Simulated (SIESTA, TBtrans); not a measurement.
# Green-function transport: 21 atomic layers of Ge(001), Ge-terminated, between Au(100) leads (relaxed at zero bias, lead layers held), part 2 of 3

Aim: how much does the transmission of 21 atomic layers of Ge(001), Ge-terminated, between Au(100) leads (relaxed at zero bias, lead layers held) hang on the level of theory, and what does each level cost? The current runs along the third cell vector; the first and last atoms are layers of the leads.

SIESTA 5.4.2 and TBtrans 5.4.2; PBE, numerical atomic orbitals (DZP), PseudoDojo norm-conserving files converted to PSML; other levels are named step by step (the session's first sound run).

So far. Step 2 (Relaxation with the leads held): The path lists 7 of the run's 8 geometries; the energy of the last one is missing from the table. From the first geometry to the last the energy changes by -0.300 eV. Step 3 (The electrode): SIESTA lists orbital radii in bohr. The longest on the lead's atoms, 6.13 bohr, is 3.24 Å, so two such orbitals overlap up to 6.49 Å; the nearest atoms of layers two apart are 10.63 Å apart.

## Step 4: Self-consistent junction, 0 V, case PBE, DZP, periodic

This step: PBE, numerical atomic orbitals (DZP), PseudoDojo norm-conserving files converted to PSML; periodic run of the junction (SIESTA 5.4.2).

System of this step: 21 atomic layers of Ge(001), Ge-terminated, between Au(100) leads as built, then relaxed. The cell holds 47 atoms: 26 Au and 21 Ge. Cell: a = 4.170 Å, b = 4.170 Å, c = 56.441 Å, α = 90.0°, β = 90.0°, γ = 90.0°. Regions: left electrode layer, 8 atoms (8 Au); scattering region, 31 atoms (10 Au and 21 Ge); right electrode layer, 8 atoms (8 Au). The structure's axis is c.

The junction runs as a periodic cell, and its Hamiltonian is saved for the transmission.

The input, DEV.fdf:

```
SystemLabel DEV
NumberOfAtoms 47
NumberOfSpecies 2
%block ChemicalSpeciesLabel
  1 79 Au
  2 32 Ge
%endblock ChemicalSpeciesLabel
LatticeConstant 1.0 Ang
%block LatticeVectors
  4.170000 0.000000 0.000000
  0.000000 4.170000 0.000000
  0.000000 0.000000 56.441032
%endblock LatticeVectors
AtomicCoordinatesFormat Ang
%block AtomicCoordinatesAndAtomicSpecies
  0.000000 0.000000 1.042500 1
  2.085000 2.085000 1.042500 1
  2.085000 0.000000 3.127500 1
  0.000000 2.085000 3.127500 1
  0.000000 0.000000 5.212500 1
  2.085000 2.085000 5.212500 1
  2.085000 0.000000 7.297500 1
  0.000000 2.085000 7.297500 1
  -0.000000 0.000000 9.348392 1
  2.085000 2.085000 9.310881 1
  2.085000 -0.000000 11.266019 1
  0.000000 2.085000 11.552116 1
  0.000000 -0.000000 13.079261 2
  2.085000 -0.000000 14.532591 2
  2.085000 2.085000 15.940665 2
  -0.000000 2.085000 17.340745 2
  -0.000000 -0.000000 18.734068 2
  2.085000 -0.000000 20.138116 2
  2.085000 2.085000 21.541870 2
  -0.000000 2.085000 22.952236 2
  -0.000000 0.000000 24.360285 2
  2.085000 -0.000000 25.769659 2
  2.085000 2.085000 27.178246 2
  -0.000000 2.085000 28.586663 2
  -0.000000 -0.000000 29.996236 2
  2.085000 0.000000 31.404122 2
  2.085000 2.085000 32.814145 2
  0.000000 2.085000 34.217598 2
  0.000000 -0.000000 35.621161 2
  2.085000 -0.000000 37.014235 2
  2.085000 2.085000 38.413828 2
  -0.000000 2.085000 39.823427 2
  -0.000000 -0.000000 41.277495 2
  2.085000 0.000000 42.805740 1
  0.000000 2.085000 43.095606 1
  0.000000 0.000000 45.018822 1
  2.085000 2.085000 45.054346 1
  2.085000 0.000000 47.083153 1
  -0.000000 2.085000 47.082266 1
  0.000000 0.000000 49.143532 1
  2.085000 2.085000 49.143532 1
  2.085000 0.000000 51.228532 1
  0.000000 2.085000 51.228532 1
  0.000000 0.000000 53.313532 1
  2.085000 2.085000 53.313532 1
  2.085000 0.000000 55.398532 1
  0.000000 2.085000 55.398532 1
%endblock AtomicCoordinatesAndAtomicSpecies
XC.Functional GGA
XC.Authors PBE
PAO.BasisSize DZP
PAO.EnergyShift 0.01 Ry
PAO.SplitNorm 0.15
Mesh.Cutoff 300 Ry
ElectronicTemperature 300 K
Spin non-polarized
MaxSCFIterations 200
SCF.MustConverge true
SCF.DM.Tolerance 0.0001
SCF.H.Tolerance 0.001 eV
SCF.Mixer.Method Pulay
SCF.Mixer.Weight 0.05
SCF.Mixer.History 10
WriteMullikenPop 1
%block kgrid.MonkhorstPack
  6 0 0 0.0
  0 6 0 0.0
  0 0 2 0.0
%endblock kgrid.MonkhorstPack
%block TS.Elecs
  Left
  Right
%endblock TS.Elecs
%block TS.Elec.Left
  HS ELEC.TSHS
  DM-init bulk
  chemical-potential Left
  semi-inf-direction -A3
  electrode-position 1
  bulk true
  Eta 0.0001 eV
  Out-of-core true
  tbt.Out-of-core false
%endblock TS.Elec.Left
%block TS.Elec.Right
  HS ELEC.TSHS
  DM-init bulk
  chemical-potential Right
  semi-inf-direction +A3
  electrode-position end -1
  bulk true
  Eta 0.0001 eV
  Out-of-core true
  tbt.Out-of-core false
%endblock TS.Elec.Right
%block TS.ChemPots
  Left
  Right
%endblock TS.ChemPots
%block TS.ChemPot.Left
  mu V/2
  contour.eq
    begin
      C-Left
      T-Left
    end
%endblock TS.ChemPot.Left
%block TS.Contour.C-Left
  part circle
  from -130.0 eV + V/2 to -10 kT + V/2
  points 40
  method g-legendre
%endblock TS.Contour.C-Left
%block TS.Contour.T-Left
  part tail
  from prev to inf
  points 10
  method g-fermi
%endblock TS.Contour.T-Left
%block TS.ChemPot.Right
  mu -V/2
  contour.eq
    begin
      C-Right
      T-Right
    end
%endblock TS.ChemPot.Right
%block TS.Contour.C-Right
  part circle
  from -130.0 eV - V/2 to -10 kT - V/2
  points 40
  method g-legendre
%endblock TS.Contour.C-Right
%block TS.Contour.T-Right
  part tail
  from prev to inf
  points 10
  method g-fermi
%endblock TS.Contour.T-Right
TS.Elecs.Neglect.Principal true
TS.Contours.Eq.Pole 2.5 eV
%block TS.Contours.nEq
  neq
%endblock TS.Contours.nEq
%block TS.Contour.nEq.neq
  part line
  from -|V|/2 - 5 kT to |V|/2 + 5 kT
  delta 0.02 eV
  method mid-rule
%endblock TS.Contour.nEq.neq
Diag.ParallelOverK true
SaveElectrostaticPotential true
DM.UseSaveDM true
SolutionMethod diagon
TS.HS.Save true
```

Started as:

```bash
$ OMP_NUM_THREADS=1 mpirun -n 4 siesta DEV.fdf > periodic.scf0.out
```

The log of the run:

```text
[set-up: chosen lines alone; mixer, timer, moment and ruler lines and repeats of a warning are left out throughout]
                           *  WELCOME TO SIESTA  *
reinit: Reading from file DEV.fdf
reinit: System Label: DEV
Semicore shell(s) with  8 electrons included in the valence for Au
Semicore shell(s) with 10 electrons included in the valence for Ge
# WARNING: This information might be incomplete!
siesta: System type = bulk
initatomlists: Number of atoms, orbitals, and projectors:     47   872  1028
redata: Spin configuration                          = none
redata: Mesh Cutoff                                 =   300.0000 Ry
redata: Max. number of SCF Iter                     =      200
Total number of electrons:   788.000000
siesta: k-grid: Number of k-points = 46
Attempting to read DM from file... Failed...
InitMesh: MESH = 48 x 48 x 600 = 1382400
InitMesh: Mesh cutoff (required, used) =   300.000   312.331 Ry
[...]
iscf     Eharris(eV)        E_KS(eV)     FreeEng(eV)     dDmax    Ef(eV) dHmax(eV)
   scf:    1   -98569.478220  -136743.308060  -136743.487303  1.681846 -0.565997**********
   scf:    2  6667109.470588  1989249.729829  1989249.503453 35.894671 -7.582940**********
   scf:    3  -313464.862079  -151891.474574  -151891.514110 35.872283 -1.840460527.661883
   scf:    4  -156019.168879  -154573.008712  -154573.045035  0.983120 -2.073568257.956984
   scf:    5  -155041.769385  -155005.814706  -155005.861417  0.462939 -2.070039218.987252
   scf:    6  -155984.544977  -155668.526962  -155668.566570  0.413306 -2.046812 80.845225
   scf:    7  -155836.214289  -155782.027534  -155782.065289  0.186810 -2.025159 29.849838
   scf:    8  -155811.456417  -155804.208000  -155804.239502  0.155302 -2.028771 10.842189
   scf:    9  -155821.526437  -155813.979152  -155814.010857  0.109597 -2.082987 12.422156
   scf:   10  -155810.854218  -155818.933943  -155818.964645  0.299405 -2.275880 28.275766
   scf:   11  -155831.836593  -155825.932483  -155825.961671  0.037126 -2.349286 20.816415
   scf:   12  -155837.227168  -155833.837786  -155833.863067  0.080942 -2.547345  6.073550
   scf:   13  -155833.838531  -155834.328299  -155834.352575  0.026472 -2.619936  2.324130
   scf:   14  -155834.024090  -155834.212333  -155834.236790  0.006350 -2.642568  3.918543
   scf:   15  -155834.539372  -155834.441251  -155834.465928  0.008430 -2.626503  1.359366
   scf:   16  -155834.452876  -155834.447890  -155834.472601  0.002482 -2.629787  1.088380
   scf:   17  -155834.487036  -155834.473036  -155834.498018  0.006041 -2.635735  0.506300
   scf:   18  -155834.461204  -155834.473894  -155834.499119  0.004276 -2.634208  0.562755
   scf:   19  -155834.482360  -155834.478957  -155834.504191  0.003395 -2.641931  0.304292
   scf:   20  -155834.481391  -155834.480613  -155834.505789  0.000809 -2.643643  0.079084
   scf:   21  -155834.482109  -155834.481505  -155834.506681  0.002642 -2.646039  0.066074
   scf:   22  -155834.481708  -155834.481643  -155834.506814  0.000647 -2.647181  0.026054
   scf:   23  -155834.481697  -155834.481674  -155834.506845  0.000367 -2.647450  0.022201
   scf:   24  -155834.481761  -155834.481722  -155834.506886  0.000542 -2.647613  0.014236
   scf:   25  -155834.481756  -155834.481740  -155834.506903  0.000246 -2.647698  0.009245
   scf:   26  -155834.481771  -155834.481756  -155834.506915  0.000263 -2.647803  0.007299
   scf:   27  -155834.481793  -155834.481775  -155834.506931  0.000367 -2.647941  0.003965
   scf:   28  -155834.481792  -155834.481784  -155834.506937  0.000256 -2.647913  0.001976
   scf:   29  -155834.481789  -155834.481787  -155834.506939  0.000137 -2.647942  0.001532
   scf:   30  -155834.481791  -155834.481789  -155834.506940  0.000124 -2.647956  0.001399
   scf:   31  -155834.481791  -155834.481790  -155834.506942  0.000134 -2.648010  0.000799
   scf:   32  -155834.481791  -155834.481791  -155834.506942  0.000056 -2.648023  0.000524
SCF Convergence by DM+H criterion
max |DM_out - DM_in|         :     0.0000560025
max |H_out - H_in|      (eV) :     0.0005235684
SCF cycle converged after 32 iterations
[...]
siesta: E_KS(eV) =          -155834.4818
[...]
Max    0.254727    constrained
[...]
siesta: Final energy (eV):
siesta:  Band Struct. =  -23237.725751
siesta:       Kinetic =   68421.999384
siesta:       Hartree =  375405.473212
siesta:         Edftu =       0.000000
siesta:       Eso     =       0.000000
siesta:    Ext. field =       0.000000
siesta:         Exch. =  -29163.615113
siesta:         Corr. =   -1728.416215
siesta:     Bulk bias =       0.000000
siesta:   Exch.-corr. =  -30892.031328
siesta:  Ion-electron = -820932.499471
siesta:       Ion-ion =  252162.576413
siesta:       Ekinion =       0.000000
siesta: D3 dispersion =       0.000000
siesta:         Total = -155834.481791
siesta:         Fermi =      -2.648023
[...]
WARNING: BASIS_ENTHALPY and BASIS_HARRIS_ENTHALPY files are deprecated. They will be removed in future releases.
[...]
Job completed
Job completed
```

Wall time 20 min (4 MPI ranks of Arm Neoverse V1, shared host); peak memory 1.8 GiB.

Numbers from this step:

```yaml
free_energy: -155834.5069 eV
fermi_energy: -2.648 eV
orbitals: 872
lead_step: -0.02506 eV
```

This run is periodic; the leads' self-energies come in only at the next step. Counted from each run's Fermi level, the end layer's on-site energies lie 0.025 eV from those of the bulk electrode, a small step on average.

## Step 5: Transmission at zero bias, case PBE, DZP, periodic

This step: PBE, numerical atomic orbitals (DZP), PseudoDojo norm-conserving files converted to PSML; Hamiltonian of the periodic cell between leads' self-energies (TBtrans 5.4.2).

T(E) comes from the Green function of the saved Hamiltonian with both leads attached, energy by energy.

The input, TBT.fdf:

```
TS.Voltage 0 eV
TBT.HS DEV.TSHS
%block TBT.k
  8 0 0 0.0
  0 8 0 0.0
  0 0 1 0.0
%endblock TBT.k
%block TBT.Contour.line
  from -1.02 eV to 1.02 eV
  delta 0.04 eV
  method mid-rule
%endblock TBT.Contour.line
TBT.T.Bulk true
TBT.DOS.Gf true
TBT.T.Eig 3
TBT.Elecs.Eta 0.0001 eV
%include DEV.fdf
```

Started as:

```bash
$ OMP_NUM_THREADS=1 mpirun -n 4 tbtrans TBT.fdf > periodic.tbt0.out
```

The log of the run:

```text
[set-up: chosen lines alone; mixer, timer, moment and ruler lines and repeats of a warning are left out throughout]
                           *  WELCOME TO TBtrans  *
reinit: Reading from file TBT.fdf
reinit: System Label: DEV
tbt: Number of transport k-points = 34
tbt: Electronic temperature (reference)             =  300.0000 K
tbt: No applied bias
tbt:           >> Electrodes <<
tbt: >> Left
tbt:   Chemical shift                               =    0.000000 eV
tbt:   Electronic temperature                       =  300.000000 K
tbt:   Electrode self-energy imaginary Eta          =  0.1000E-03 eV
tbt: >> Right
tbt:   Chemical shift                               =    0.000000 eV
tbt:   Electronic temperature                       =  300.000000 K
tbt:   Electrode self-energy imaginary Eta          =  0.1000E-03 eV
ts:              >> TBtrans contour <<
 Left principal cell is perfect!
 Right principal cell is perfect!
Region (31): [A]-device
  [ 9 -- 39 ]
  [ 1 -- 8 ]
  [ 9 -- 14 ]
  [ 40 -- 47 ]
  [ 34 -- 39 ]
Region (6): [TRI] device region
tbt: [memory] sum of electrode and sparse: 14.970 MB
tbt: Estimated file size of DEV.TBT.nc: 5.817 MB
[...]
Currents (ensure entire Fermi function window):
Left -> Right, V [V] / I [A]:  0.00000     V /  0.00000     A
Left -> Right, V [V] / P [W]:  0.00000     V /  0.00000     W
```

Wall time 3.4 min (4 MPI ranks); peak memory 0.25 GiB.

This step gave:

```
transmission at the Fermi level : 0.07344
open channels of the lead       : 1.827
conductance                     : 0.07028 G₀
conductance per area            : 3.13e13 S/m²
thermopower                     : -30.91 μV/K
```

One spin. Transmission against energy, zero at the Fermi level:

```
energy (eV)  transmission
     -1.000         0.232
     -0.920         0.260
     -0.840         0.242
     -0.800         0.151
     -0.720        0.0900
     -0.600        0.0157
     -0.520        0.0443
     -0.440         0.101
     -0.320        0.0717
     -0.240        0.0354
     -0.160        0.0230
     -0.040        0.0578
      0.000        0.0734
      0.040        0.0839
      0.160        0.0982
      0.240         0.120
      0.320         0.152
      0.440         0.174
      0.520         0.169
      0.600         0.169
      0.720         0.195
      0.800         0.205
      0.920         0.253
      1.000         0.237
```

At the mean Fermi level; k in fractions of b1, b2. Transmission by k:

```
    k1     k2   weight         t
-0.375      0  0.03125    0.3298
 -0.25      0  0.03125    0.1518
-0.125      0  0.03125     0.295
     0      0  0.01562   0.02721
   0.5      0  0.01562    0.7597
-0.375  0.125  0.03125   4.37e-5
 -0.25  0.125  0.03125   6.04e-4
-0.125  0.125  0.03125   7.90e-4
     0  0.125  0.03125    0.2746
 0.125  0.125  0.03125   7.90e-4
  0.25  0.125  0.03125   6.04e-4
 0.375  0.125  0.03125   4.37e-5
   0.5  0.125  0.03125   3.60e-6
-0.375   0.25  0.03125   3.19e-7
 -0.25   0.25  0.03125   2.92e-6
-0.125   0.25  0.03125   5.69e-4
     0   0.25  0.03125     0.155
 0.125   0.25  0.03125   5.69e-4
  0.25   0.25  0.03125   2.92e-6
 0.375   0.25  0.03125   3.19e-7
   0.5   0.25  0.03125   6.44e-7
-0.375  0.375  0.03125   4.83e-6
 -0.25  0.375  0.03125   3.23e-7
-0.125  0.375  0.03125   4.63e-5
     0  0.375  0.03125    0.3302
 0.125  0.375  0.03125   4.63e-5
  0.25  0.375  0.03125   3.23e-7
 0.375  0.375  0.03125   4.83e-6
   0.5  0.375  0.03125   2.25e-6
-0.375    0.5  0.03125   2.13e-6
 -0.25    0.5  0.03125   5.54e-7
-0.125    0.5  0.03125   3.10e-6
     0    0.5  0.01562    0.8322
   0.5    0.5  0.01562  2.89e-15
```

Mulliken DOS an atom, one spin over height of the atomic layer and energy from the Fermi level.

Ten even steps from '0' (0.02 states/eV) to '9' (0.44 states/eV), each cell a mean:
```
44333332221212122233233222
34743222211222122222349533
33532110000000001111236433
32221111110000011111122234
35832111000000000111238544
22321100000000000001123222
22221100000000000001122222
22321100000000000001123222
33321100000000000001123333
22321000000000000000113222
22311000000000000000113222
22311000000000000000113222
33311000000000000000113223
23311000000000000000113324
23311000000000000000113322
33421111111111111111124434
33411000000000000000114332
23311000000000000000113332
22311100000000000001113222
22211111101111101111112222
22221122222222222221122222
22211111222222222111112222
```
Columns: height of the atomic layer (Å) from 9.33 to 47.1 (not evenly spaced); rows upwards: energy from the Fermi level (eV) from -1 to 1.

One spin. Table of open channels of the lead by energy, zero at the Fermi level:

energy (eV), open channels of the lead and a bar from the least value:
```
   -1.000       1.58 
   -0.920       1.58 
   -0.880       1.58 
   -0.800       1.70 #######
   -0.720       1.70 #######
   -0.640       1.76 ##########
   -0.600       1.76 ##########
   -0.520       1.76 ##########
   -0.440       1.76 ##########
   -0.360       1.76 ##########
   -0.320       1.70 #######
   -0.240       1.70 #######
   -0.160       1.83 #############
   -0.120       1.83 #############
   -0.040       1.83 #############
    0.000       1.83 #############
    0.040       1.83 #############
    0.120       1.83 #############
    0.160       2.01 #######################
    0.240       2.01 #######################
    0.320       2.01 #######################
    0.360       2.01 #######################
    0.440       2.01 #######################
    0.520       2.01 #######################
    0.600       2.01 #######################
    0.640       1.89 #################
    0.720       2.01 #######################
    0.800       2.14 ##############################
    0.880       2.14 ##############################
    0.920       2.14 ##############################
    1.000       1.89 #################
```

One spin; device region. Density of states, device against energy, zero at the Fermi level; read off at these points:

```
energy (eV)  density of states, device (states/eV)
     -1.000                                   4.39
     -0.920                                   3.26
     -0.880                                   4.24
     -0.800                                   2.94
     -0.720                                   2.46
     -0.640                                   2.71
     -0.600                                   2.61
     -0.520                                   2.75
     -0.440                                   3.18
     -0.400                                   4.99
     -0.360                                   2.89
     -0.320                                   2.60
     -0.240                                   2.83
     -0.160                                   2.55
     -0.120                                   2.50
     -0.040                                   2.41
      0.000                                   2.39
      0.040                                   2.38
      0.120                                   2.39
      0.160                                   2.53
      0.240                                   2.92
      0.320                                   2.78
      0.360                                   2.63
      0.440                                   2.54
      0.520                                   2.51
      0.600                                   5.56
      0.640                                   3.90
      0.720                                   3.44
      0.800                                   2.96
      0.840                                   7.89
      0.880                                   3.11
      0.920                                   5.28
      0.960                                   5.33
      1.000                                   3.10
```

The eigenchannel transmission by energy, zero at the Fermi level:

```
energy (eV)  channel 1  channel 2
     -1.000      0.207     0.0242
     -0.920      0.241     0.0182
     -0.880      0.160     0.0149
     -0.800      0.136     0.0145
     -0.720     0.0803    0.00965
     -0.640     0.0350    0.00523
     -0.600     0.0115    0.00424
     -0.520     0.0411    0.00327
     -0.440     0.0980    0.00301
     -0.360     0.0968    0.00322
     -0.320     0.0682    0.00351
     -0.240     0.0308    0.00460
     -0.160     0.0169    0.00610
     -0.120     0.0208    0.00689
     -0.040     0.0487    0.00911
      0.000     0.0627     0.0107
      0.040     0.0710     0.0129
      0.120     0.0734     0.0197
      0.160     0.0731     0.0251
      0.240     0.0870     0.0331
      0.320      0.109     0.0433
      0.360      0.117     0.0469
      0.440      0.125     0.0489
      0.520      0.126     0.0435
      0.600      0.128     0.0411
      0.640      0.136     0.0390
      0.720      0.161     0.0344
      0.800      0.176     0.0286
      0.880      0.217     0.0270
      0.920      0.226     0.0265
      1.000      0.213     0.0240
```

The conductance is 0.0703 G0. The largest eigenchannels at the Fermi level pass 0.063 and 0.011 (means over the transverse mesh). The thermopower is negative, since T(E) rises through the Fermi level. By hand: With G0 = 2e²/h = 77.48 µS, G = 0.0703 × 77.48 µS = 5.45 µS, a resistance of 184 kΩ a cell. Mott's formula S = −(π²k²T/3e) d ln T/dE has the factor 7.33 µV/K × eV at 300 K; T(−0.05 eV) = 0.05358 and T(+0.05 eV) = 0.08535 give a slope of 4.66 per eV and S ≈ -34.1 µV/K, against -30.9 from the full integral. Per area that is a resistance of 0.0319 Ω µm².

(Part 2 of 3 ends here.)

[Logs are printed without paths, hosts, clocks, repeated set-up lines and the standing remarks that a program may print on its own settings, such as how far it seeks lower states.]

[Hosts, paths, dates, database ids (printed as entryN), source tags and the programs' standing remarks are cut or masked in the printed files.]

[The hand estimate by Mott's formula is printed only where it lies within 25 % of the full integral.]
